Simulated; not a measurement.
# Simulated STM of Cr(110)-(2x1)-Gd surface alloy, part 2 of 3

What would an STM show on Cr(110)-(2x1)-Gd surface alloy at several biases?

Plane-wave DFT, LDA, built-in PAW (the session's first sound run).

So far, work function, upper face (eV): step 2 (relaxation) 3.30.

### Step 3. Band densities for the images

This step: plane-wave DFT, LDA, built-in PAW; Tersoff-Hamann images.

In the Tersoff-Hamann model the current follows the density of the states between the Fermi level and the bias, at the tip's place. That density is a faint tail, so the mesh is dense, empty bands are added and converged tightly, and narrow windows give the spectrum.

input.yaml reads:

```yaml
crystal:
  lattice:
    - [4.9883063258, 0.0, 0.0]
    - [0.8313843876, 2.3515101531, 0.0]
    - [0.0, 0.0, 24.3214025895]
  atoms:
    - { symbol: Cr, position: [0.0, 0.0, 0.3494864233] }
    - { symbol: Cr, position: [0.5, 0.0, 0.3494864233] }
    - { symbol: Cr, position: [0.25, 0.5, 0.4332179236] }
    - { symbol: Cr, position: [0.75, 0.5, 0.4332179236] }
    - { symbol: Cr, position: [-0.0037309157, -0.0153708656, 0.5110889475] }
    - { symbol: Cr, position: [0.5037309157, 0.0153708656, 0.5110889475] }
    - { symbol: Cr, position: [0.25, 0.5, 0.5833348487] }
    - { symbol: Gd, position: [0.75, 0.5, 0.6161188157], spin: 7.0 }
magnetization:
  spin_polarized: true
kpoints:
  mp_grid: { grid: [14, 26, 1] }
hamiltonian:
  xc: lda
scf:
  occupations: { method: fermi_dirac, width: 0.05 }
  convergence: { dr2_threshold: 1.0e-09 }
  n_extra_bands: 18
efield:
  axis: 3
  dipole_correction: true
  ramp_position: 0.97
  ramp_width: 0.06
output:
  band_densities:
    - { e_range: [-0.1, 0] }
    - { e_range: [-0.5, 0] }
    - { e_range: [-1.0, 0] }
    - { e_range: [0, 0.1] }
    - { e_range: [0, 0.5] }
    - { e_range: [0, 1.0] }
    - { e_range: [-2.0, -1.8] }
    - { e_range: [-1.8, -1.6] }
    - { e_range: [-1.6, -1.4] }
    - { e_range: [-1.4, -1.2] }
    - { e_range: [-1.2, -1.0] }
    - { e_range: [-1.0, -0.8] }
    - { e_range: [-0.8, -0.6] }
    - { e_range: [-0.6, -0.4] }
    - { e_range: [-0.4, -0.2] }
    - { e_range: [-0.2, 0.0] }
    - { e_range: [0.0, 0.2] }
    - { e_range: [0.2, 0.4] }
    - { e_range: [0.4, 0.6] }
    - { e_range: [0.6, 0.8] }
    - { e_range: [0.8, 1.0] }
    - { e_range: [1.0, 1.2] }
    - { e_range: [1.2, 1.4] }
    - { e_range: [1.4, 1.6] }
    - { e_range: [1.6, 1.8] }
    - { e_range: [1.8, 2.0] }
  band_residual_tolerance: 0.0001
  dos: { projected: true, e_range: [-5, 4] }
  write_potential: true
  write_density: true
  volumetric_format: npy
```

The run is started by

```sh
$ dft run input.yaml --threads 4 --pin off --max-ram 6144MiB --backend cpu --events-out ev --progress --plain --runs-dir out
```

Numbers of over 12 decimals in the logs are rounded to 6 here.

Output:

```text
Gd: projections on atomic orbitals take those of the free atom [Kr 4d10] 4f7 5s2 5p6 5d1 6s2, of charge +0.00 (hamiltonian.pseudopotentials.projection_atoms); the dataset's partial waves leave at most 2.5e-4 of an orbital's norm unspanned inside its sphere
[...]
Crystal: 8 atoms, lattice volume = 285.291 Å³
Basis set: ecut = 420 eV, 5571 PW (Γ)
Bands: 76, of which v1, the nominal top of the filled ones, is band 58 counted from 1 (57 counted from 0)
Symmetry: 2 space group operations
k-points: 184 of 364
[...]
Starting moments: Σ|m| = 7 μB on 1 of 8 sites
[...]
SCF iter   1: F=—  HF=-32402.775017 eV  |F-HF|=—  |Δ(HF+E_count)|=         —  Δρ=6.98e-2 (↑6.98e-2 ↓6.89e-2)  dr2=1.07e2  dr2_m=3.51e-2  M=6.655 μB ∫|m|=6.997 μB  β_m=1.00  ethr=3.10e-3  p=0.000 e·Å  D=3.28e-6 V/Å  ΔV_dip=-0.00 eV  dr2_dipole=1.95e1  V_vac-E_F(+/−)=7.59/7.59 eV  ⟨swp⟩=9.3  Hψ=142579  notcnv=0  defer=13
[...]
SCF iter  22: F=-32382.470521 eV  HF=-32382.470521 eV  |F-HF|=1.16e-10  |Δ(HF+E_count)|=  8.73e-11  Δρ=2.06e-8 (↑8.21e-9 ↓2.06e-8)  dr2=7.35e-12  dr2_m=1.70e-13  M=6.986 μB ∫|m|=7.316 μB  ethr=1.00e-12  p=0.123 e·Å  D=7.80e-2 V/Å  ΔV_dip=-1.90 eV  dr2_dipole=2.15e-12  V_vac-E_F(+/−)=3.29/5.19 eV  ⟨swp⟩=1.2  Hψ=59047  notcnv=0
SCF 1 converged in 22 iterations: F = -32382.470521 eV  dr2 = 7.35e-12
[...]
WARN: The input density's exchange-correlation potential varies sharply where the density is thin. Do not read a vacuum level from v_tot or v_xc, or from such a field of the output density. On a cell that repeats whose density bears no net charge and no dipole along the vacuum's axis use v_es (v_loc + v_h of the components); under efield.dipole_correction with no amplitude use v_es + v_field, which holds any external [...]
NSCF: frozen V_eff on 184 k-points
efield: sawtooth ramp at fractional position 0.9700 (kept from the solve that this one continues, or follows in the run), width 0.0600; the density the first Hamiltonian is built on has a dipole p = 0.123 e·Å; the dipole correction subtracts the counter field D = 7.80e-2 V/Å, which shifts the + side's vacuum level by -1.90 eV against the − side's; the planar-averaged density in the ramp window peaks in size at 1.3e-5 e/Å³
SCF converged after 22 iterations
an eigenvalue changed by more than its tolerance at an iteration that met the thresholds in force, so the SCF went on 4 times, its first undamped step at iteration 18: the last check found none over its tolerance
Magnetization: 6.9862 μB (61.4931 up, 54.5069 down)
Absolute magnetization: 7.3240 μB (∫|ρ↑−ρ↓|, with the PAW one-centre terms)
[...]
Per-site moments (μB) at R_I (Å): [(-0.017181, 1.028838), (-0.017181, 1.028838), (0.00273468, 0.978771), (-0.0041954, 0.984456), (0.00129857, 0.934344), (0.00129857, 0.934344), (-0.091915, 0.934344), (6.817008, 1.028838)]
Free energy (F): -32382.470521 eV
[...]
Internal energy: -32382.398302 eV  (E = F + TS)
E sigma→0 (E₀):  -32382.434411 eV
Entropy (-TS):   -0.072219 eV (-9.027 meV/atom)
Fermi energy:    4.214034 eV
Dipole field:    D = 0.078027 V/Å  (p = 0.123019 e·Å, saw-weighted, corrected)
Work function:   Φ+ = 3.2894 eV   Φ− = 5.1871 eV
[...]
--- Band table (eV; the first three rows and the last of 368) ---
  k-point 0 ↑: bands = [... 54 lower, 3.1263, 3.2364, 3.3366, 3.4333, 3.5941, 3.7999, 4.0560, 4.1998, ... 14 higher]
  k-point 1 ↑: bands = [... 54 lower, 3.1677, 3.1810, 3.3586, 3.4661, 3.5811, 3.7949, 3.9941, 4.2076, ... 14 higher]
  k-point 2 ↑: bands = [... 54 lower, 3.0753, 3.2349, 3.3349, 3.4026, 3.6331, 3.8160, 4.0326, 4.2240, ... 14 higher]
  k-point 183 ↓: bands = [... 54 lower, 4.1768, 4.3614, 4.5270, 4.5533, 4.6753, 4.9620, 5.1719, 5.1925, ... 14 higher]
--- Band densities, each state counted as filled ---
  window                                       electrons  max residual (eV)  cut levels
  e_range: [-0.1, 0]                 0.376374 + 0.491758             3.5e-6           0
  e_range: [-0.5, 0]                 2.060440 + 2.109890             3.5e-6           0
  e_range: [-1, 0]                   4.689560 + 4.708791             3.5e-6           0
  e_range: [0, 0.1]                  0.472527 + 0.450549             7.6e-6           0
  e_range: [0, 0.5]                  2.425824 + 3.153846             4.3e-5           0
  e_range: [0, 1]                    6.112637 + 8.219780             5.0e-5           0
  e_range: [-2, -1.8]                1.085165 + 0.912088             2.9e-6           0
  e_range: [-1.8, -1.6]              1.486264 + 1.609890             3.0e-6           0
  e_range: [-1.6, -1.4]              1.337912 + 1.271978             3.0e-6           0
  e_range: [-1.4, -1.2]              1.241758 + 1.313187             3.4e-6           0
  e_range: [-1.2, -1]                1.299451 + 1.318681             2.0e-6           0
  e_range: [-1, -0.8]                1.233516 + 1.167582             2.4e-6           0
  e_range: [-0.8, -0.6]              0.961538 + 0.909341             3.4e-6           0
  e_range: [-0.6, -0.4]              0.956044 + 1.021978             3.2e-6           0
  e_range: [-0.4, -0.2]              0.826923 + 0.782967             3.3e-6           0
  e_range: [-0.2, 0]                 0.711538 + 0.826923             3.5e-6           0
  e_range: [0, 0.2]                  0.901099 + 0.997253             1.3e-5           0
  e_range: [0.2, 0.4]                0.991758 + 1.324176             1.5e-5           0
  e_range: [0.4, 0.6]                1.076923 + 1.857143             5.0e-5           0
  e_range: [0.6, 0.8]                1.494505 + 1.766484             4.7e-5           0
  e_range: [0.8, 1]                  1.648352 + 2.274725             4.2e-5           0
  e_range: [1, 1.2]                  2.035714 + 2.942308             4.5e-5           0
  e_range: [1.2, 1.4]                2.013736 + 3.288462             4.5e-5           0
  e_range: [1.4, 1.6]                1.969780 + 2.934066             3.8e-5           0
  e_range: [1.6, 1.8]                1.445055 + 2.019231             4.5e-6           0
  e_range: [1.8, 2]                  1.162088 + 1.403846             2.9e-6           0
```

It took 15 min on 4 threads of Arm Neoverse V2, shared host; peak memory 4.6 GiB.

In the SCF lines HF is the Harris–Foulkes energy and dr2 the Hartree energy of the density residual, in eV; the loop may stop once dr2 is under the threshold and the program's other checks hold. Hψ counts applications of the Hamiltonian.

Numbers from this step:

| Quantity | Value |
| --- | --- |
| energy at zero smearing | -32382.4344 eV |
| total moment | 6.986 μB |
| site moments | -0.01718, -0.01718, 0.002735, -0.004195, 0.001299, 0.001299, -0.09192, 6.817 μB |
| work function, upper face | 3.289 eV |
| work function, lower face | 5.187 eV |
| dipole along the normal | 0.1230 e·Å |
| decay constant at -0.1 V | 0.9108 Å⁻¹ |
| decay constant at -0.5 V | 0.9520 Å⁻¹ |
| decay constant at -1 V | 0.9752 Å⁻¹ |
| decay constant at +0.1 V | 0.8645 Å⁻¹ |
| decay constant at +0.5 V | 0.8875 Å⁻¹ |
| decay constant at +1 V | 0.8170 Å⁻¹ |
| step between the vacuum levels | -1.898 eV |

Tip height over the top atom over a1 and a2. Constant current at the density 5.373e-03 e/Å^3, sample bias +1 V.

Ten even steps from '0' (2.01 Å) to '9' (2.78 Å):
```
642100023578999987
642100013578999987
643100013578999987
643100013568999987
643210113567899987
643211123567899987
643211123567899887
543211123567889887
542211224567888876
532111234578898876
532111234678899876
532111234678999876
531101234678999876
531000134678999986
531000134678999987
531000124678999987
532000124678999987
642000024678999987
```
Columns: a1 from 0 to 0.944; rows upwards: a2 from 0 to 0.944.

Tip height over the top atom over a1 and a2. Constant current at the density 3.239e-04 e/Å^3, sample bias -0.1 V.

Ten even steps from '_' (2.456 Å) to '@' (2.543 Å):
```
==--..__________..--++##%%@@@@@@%%**
++--::..________..::==**%%@@@@@@%%##
**==::..________..::--++##%%@@@@@@##
**++--::....__....::--++##%%@@@@@@%%
##++==::........::::--++**%%@@@@%%%%
##++==--::....::::--==++**##%%%%%%%%
**++==--::::::::----==++**##%%%%%%##
**++==--::::::--====++**##########**
++====--::::--====++****########****
====--::::::--==++****##########**++
----::::::::--==++**##%%%%%%##**++==
--::::....::--==++##%%%%%%%%##**++==
::::........::==++##%%%%@@@@%%**++--
::....__....::--++**%%@@@@@@%%##++--
::..________..::==**##@@@@@@%%##++--
::..________..::--++##%%@@@@@@%%**==
--..__________..--==**%%@@@@@@%%##++
==::..________..::==++##@@@@@@@@##++
```
Columns: a1 from 0 to 0.944; rows upwards: a2 from 0 to 0.944.

Tip height over the top atom over a1 and a2. Constant current at the density 3.603e-04 e/Å^3, sample bias -0.1 V, tip polarisation 0.4 along the up spin.

Values in Å, 12 rows by 16 columns, each cell a mean:
```
2.49 2.47 2.45 2.43 2.43 2.43 2.44 2.46 2.48 2.51 2.54 2.56 2.57 2.56 2.54 2.52
2.50 2.47 2.45 2.44 2.43 2.43 2.44 2.46 2.48 2.51 2.54 2.56 2.57 2.56 2.55 2.53
2.50 2.48 2.46 2.44 2.44 2.44 2.45 2.46 2.48 2.51 2.53 2.55 2.56 2.56 2.55 2.53
2.50 2.48 2.46 2.45 2.44 2.44 2.45 2.47 2.49 2.51 2.53 2.55 2.56 2.56 2.55 2.53
2.50 2.48 2.46 2.45 2.45 2.45 2.46 2.47 2.49 2.52 2.54 2.56 2.56 2.56 2.55 2.53
2.50 2.48 2.46 2.45 2.45 2.45 2.46 2.48 2.50 2.52 2.54 2.56 2.56 2.56 2.54 2.52
2.49 2.47 2.46 2.45 2.45 2.45 2.47 2.48 2.51 2.53 2.55 2.56 2.56 2.55 2.54 2.51
2.48 2.47 2.45 2.45 2.44 2.45 2.47 2.48 2.51 2.53 2.55 2.56 2.56 2.55 2.53 2.51
2.48 2.46 2.45 2.44 2.44 2.45 2.46 2.48 2.51 2.53 2.55 2.56 2.56 2.55 2.53 2.51
2.48 2.46 2.44 2.44 2.44 2.44 2.46 2.48 2.50 2.53 2.55 2.56 2.56 2.55 2.53 2.51
2.48 2.46 2.44 2.43 2.43 2.44 2.45 2.47 2.50 2.52 2.55 2.56 2.57 2.56 2.54 2.51
2.48 2.46 2.44 2.43 2.43 2.43 2.44 2.46 2.49 2.52 2.54 2.56 2.57 2.56 2.54 2.51
```
Columns: a1 from 0 to 0.944; rows upwards: a2 from 0 to 0.944.

Tip height over the top atom over a1 and a2. Constant current at the density 7.550e-05 e/Å^3, sample bias -0.5 V, tip polarisation 0.4 along the up spin.

Values in Å, 12 rows by 16 columns, each cell a mean:
```
4.00 4.02 4.03 4.04 4.04 4.04 4.03 4.02 4.00 3.98 3.96 3.95 3.95 3.95 3.97 3.98
4.00 4.02 4.03 4.04 4.04 4.04 4.03 4.02 4.00 3.98 3.96 3.95 3.95 3.95 3.97 3.98
4.00 4.02 4.03 4.04 4.04 4.04 4.03 4.02 4.00 3.98 3.96 3.95 3.95 3.95 3.97 3.98
4.00 4.02 4.03 4.04 4.05 4.04 4.03 4.02 4.00 3.98 3.96 3.95 3.94 3.95 3.96 3.98
4.00 4.02 4.03 4.04 4.05 4.04 4.03 4.02 4.00 3.98 3.96 3.95 3.94 3.95 3.96 3.98
4.00 4.02 4.03 4.04 4.05 4.04 4.03 4.02 4.00 3.98 3.96 3.95 3.94 3.95 3.96 3.98
4.00 4.02 4.03 4.04 4.05 4.04 4.03 4.02 4.00 3.98 3.96 3.95 3.94 3.95 3.96 3.98
4.00 4.02 4.03 4.04 4.05 4.04 4.03 4.02 4.00 3.98 3.96 3.95 3.94 3.95 3.96 3.98
4.00 4.02 4.03 4.04 4.04 4.04 4.03 4.02 4.00 3.98 3.96 3.95 3.95 3.95 3.96 3.98
4.00 4.02 4.03 4.04 4.04 4.04 4.03 4.02 4.00 3.98 3.96 3.95 3.95 3.95 3.96 3.98
4.00 4.02 4.03 4.04 4.04 4.04 4.03 4.02 4.00 3.98 3.96 3.95 3.95 3.95 3.96 3.98
4.00 4.02 4.03 4.04 4.04 4.04 4.03 4.02 4.00 3.98 3.96 3.95 3.95 3.95 3.97 3.98
```
Columns: a1 from 0 to 0.944; rows upwards: a2 from 0 to 0.944.

Density over a1 and a2. Constant height 4 Å over the top atom, sample bias +1 V.

Ten even steps from '_' (4.31 × 1e-4 e/Å³) to '@' (6.44 × 1e-4 e/Å³):
```
==--..________..::==**##@@@@@@@@%%**
==--..________..::==**##@@@@@@@@%%**
==--..________..::==**##@@@@@@@@%%**
==--..________..::==**##%%@@@@@@%%**
==--..________..::==++##%%@@@@@@##**
==--..________..::==++##%%@@@@%%##**
==--..________..::==++##%%@@@@%%##**
==::..________..::==++##%%@@@@%%##**
==::..________..::==**##%%@@@@%%##**
==::..________..::==**##%%@@@@%%##++
==::..________..--==**##%%@@@@%%##++
==::..________..--==**##%%@@@@%%##++
==::..________..--==**##@@@@@@%%##++
==::..________..--==**%%@@@@@@%%##**
==::..________..--==**%%@@@@@@@@##**
==::..________..--==**%%@@@@@@@@##**
==::..________..--==**%%@@@@@@@@##**
==::..________..::==**%%@@@@@@@@%%**
```
Columns: a1 from 0 to 0.944; rows upwards: a2 from 0 to 0.944.

The local density of states 4 A over the top atom by energy, zero at the Fermi level; values in e/(Å³ eV):

| energy (eV) | mean over the cell | over Gd (atom 8) | over Cr (atom 7) |
| --- | --- | --- | --- |
| -1.90 | 2.8e-5 | 2.5e-5 | 2.9e-5 |
| -1.70 | 5.4e-5 | 4.7e-5 | 5.8e-5 |
| -1.50 | 4.0e-5 | 3.4e-5 | 4.5e-5 |
| -1.30 | 6.9e-5 | 6.4e-5 | 7.3e-5 |
| -1.10 | 6.4e-5 | 6.0e-5 | 6.6e-5 |
| -0.90 | 7.8e-5 | 7.3e-5 | 8.0e-5 |
| -0.70 | 1.3e-4 | 1.3e-4 | 1.2e-4 |
| -0.50 | 1.0e-4 | 9.8e-5 | 1.0e-4 |
| -0.30 | 1.5e-4 | 1.2e-4 | 1.7e-4 |
| -0.10 | 1.6e-4 | 1.5e-4 | 1.7e-4 |
| -0.05 | 2.4e-4 | 2.4e-4 | 2.4e-4 |
| 0.05 | 3.7e-4 | 4.0e-4 | 3.4e-4 |
| 0.10 | 2.9e-4 | 3.1e-4 | 2.6e-4 |
| 0.30 | 2.3e-4 | 2.4e-4 | 2.0e-4 |
| 0.50 | 3.7e-4 | 4.2e-4 | 3.1e-4 |
| 0.70 | 8.3e-4 | 1.0e-3 | 6.7e-4 |
| 0.90 | 9.5e-4 | 0.00118 | 7.2e-4 |
| 1.10 | 0.00159 | 0.00210 | 0.00109 |

Table of spin polarisation of the vacuum states at 4 A by energy, zero at the Fermi level:

| energy (eV) | mean over the cell | over Gd (atom 8) | over Cr (atom 7) |
| --- | --- | --- | --- |
| -1.90 | 0.493 | 0.415 | 0.548 |
| -1.70 | -0.0331 | -0.0385 | -0.0303 |
| -1.50 | -0.0721 | -0.0712 | -0.0796 |
| -1.30 | -0.00472 | 0.00227 | -0.0147 |
| -1.10 | 0.128 | 0.151 | 0.108 |
| -0.90 | 0.245 | 0.278 | 0.216 |
| -0.70 | 0.0540 | 0.0988 | 0.0157 |
| -0.50 | -0.151 | -0.131 | -0.167 |
| -0.30 | -0.0278 | -0.104 | 0.0227 |
| -0.10 | 0.301 | 0.382 | 0.236 |
| -0.05 | 0.392 | 0.460 | 0.330 |
| 0.05 | 0.398 | 0.512 | 0.271 |
| 0.10 | 0.381 | 0.464 | 0.292 |
| 0.30 | 0.130 | 0.176 | 0.105 |
| 0.50 | 0.193 | 0.198 | 0.220 |
| 0.70 | 0.338 | 0.344 | 0.331 |
| 0.90 | 0.254 | 0.295 | 0.183 |
| 1.10 | -0.0521 | 0.0559 | -0.255 |

States from -0.1 to 0 eV. The planar mean of the window's density by height over the top atom:

| height over the top atom (Å) | planar mean of the window's density (e/Å³) |
| --- | --- |
| 1.50 | 0.00136 |
| 1.75 | 9.8e-4 |
| 2.00 | 6.9e-4 |
| 2.25 | 4.8e-4 |
| 2.50 | 3.2e-4 |
| 2.75 | 2.2e-4 |
| 3.00 | 1.4e-4 |
| 3.25 | 9.2e-5 |
| 3.50 | 6.0e-5 |
| 3.75 | 3.8e-5 |
| 4.00 | 2.4e-5 |
| 4.25 | 1.5e-5 |
| 4.50 | 9.6e-6 |
| 4.75 | 6.0e-6 |
| 5.00 | 3.7e-6 |
| 5.25 | 2.3e-6 |
| 5.50 | 1.4e-6 |
| 5.75 | 8.9e-7 |
| 6.00 | 5.5e-7 |
| 6.25 | 3.4e-7 |
| 6.50 | 2.1e-7 |
| 6.75 | 1.3e-7 |
| 7.00 | 8.0e-8 |
| 7.25 | 4.9e-8 |

Projected DOS per atom over height of the atomic layer and energy from the Fermi level. Layers: Cr2 Cr2 Cr2 Cr Gd from below.

Values in states/eV, 22 rows by 5 columns, each cell a mean:
```
 2.8  3.0  2.1  1.5  4.9
 2.1  2.0  1.6  1.3  3.7
 2.0  1.2  1.1  1.4  3.8
 1.7  0.9  0.9  1.4  1.5
 1.4  0.7  0.7  1.3  1.1
 1.6  0.7  0.8  1.3  1.1
 1.6  0.8  0.9  1.4  1.1
 2.6  1.2  1.2  1.7  1.1
 2.0  1.2  1.3  1.8  1.0
 2.0  1.4  1.6  2.5  1.0
 1.9  1.5  1.5  2.2  1.2
 1.6  2.1  1.8  1.4  0.7
 1.1  1.8  2.0  1.4  0.7
 0.9  1.2  1.6  1.5  1.0
 1.1  1.1  1.3  1.1  0.9
 0.8  1.2  1.0  0.8  1.1
 0.6  1.6  1.2  0.6  5.1
 0.5  1.4  1.2  0.6 12.4
 0.5  1.3  1.3  0.6  6.1
 0.3  0.5  0.5  0.3  1.1
 0.2  0.2  0.3  0.1  0.1
 0.1  0.2  0.2  0.1  0.1
```
Columns: height of the atomic layer (Å) from 8.5 to 15.0 (not evenly spaced); rows upwards: energy from the Fermi level (eV) from -4.97 to 1.12.

Spin density in the ca plane at fractional y = 0.500, with atoms of Cr and Gd within 0.2 Å of it.

Ten even steps from '0' (0 e/Å³) to '9' (11 e/Å³), each cell a mean:
```
00000000000000000000000000000000000000000000
00000000000000000000001210000000000000000000
00000000000000000000005950000000000000000000
00000000000000000000005950000000000000000000
00000000000000000000001210000000000000000000
00000000000000000000000000000000000000000000
00000000000000000000000000000000000000000000
00000000000000000000000000000000000000000000
00000000000000000000000000000000000000000000
00000000000000000000000000000000000000000000
00000000000000000000000000000000000000000000
00000000000000000000000000000000000000000000
00000000000000000000000000000000000000000000
```
Columns run along c (16.0 Å, from fractional 0.27 to 0.93 of the cell), rows up along a (5.0 Å). Atoms in or near the plane, at fractional coordinates: Cr at (0.43, 0.25), Cr at (0.43, 0.75), Cr at (0.58, 0.25), Gd at (0.62, 0.75).

Band density in the ca plane at fractional y = 0.500, with atoms of Cr and Gd within 0.2 Å of it.

Values in units of 1e-2 Å⁻³, 7 rows by 16 columns, each cell a mean:
```
0.2 0.5 0.3 0.6 0.7 0.2 0.2 0.3 1.3 0.3 0.1 0.0 0.0 0.0 0.0 0.0
0.2 0.3 0.3 2.4 3.4 0.2 0.2 0.6 4.2 0.4 0.1 0.0 0.0 0.0 0.0 0.0
0.2 0.5 0.3 0.8 1.1 0.2 0.2 0.3 1.8 0.3 0.1 0.0 0.0 0.0 0.0 0.0
0.2 0.6 0.3 0.3 0.2 0.2 0.2 0.6 1.0 0.3 0.1 0.0 0.0 0.0 0.0 0.0
0.2 0.4 0.3 1.5 2.0 0.2 0.2 5.0 1.6 0.3 0.1 0.0 0.0 0.0 0.0 0.0
0.2 0.3 0.3 1.9 2.8 0.1 0.2 6.7 1.9 0.3 0.1 0.0 0.0 0.0 0.0 0.0
0.2 0.6 0.3 0.4 0.3 0.2 0.2 1.0 1.0 0.3 0.1 0.0 0.0 0.0 0.0 0.0
```
Columns run along c (16.0 Å, from fractional 0.27 to 0.93 of the cell), rows up along a (5.0 Å). Atoms in or near the plane, at fractional coordinates: Cr at (0.43, 0.25), Cr at (0.43, 0.75), Cr at (0.58, 0.25), Gd at (0.62, 0.75).

(Part 2 of 3 ends here.)

[Logs are printed without paths, hosts, clocks, repeated set-up lines and the standing remarks that a program may print on its own settings, such as how far it seeks lower states.]

[Hosts, paths, dates, database ids (printed as entryN), source tags and the programs' standing remarks are cut or masked in the printed files.]
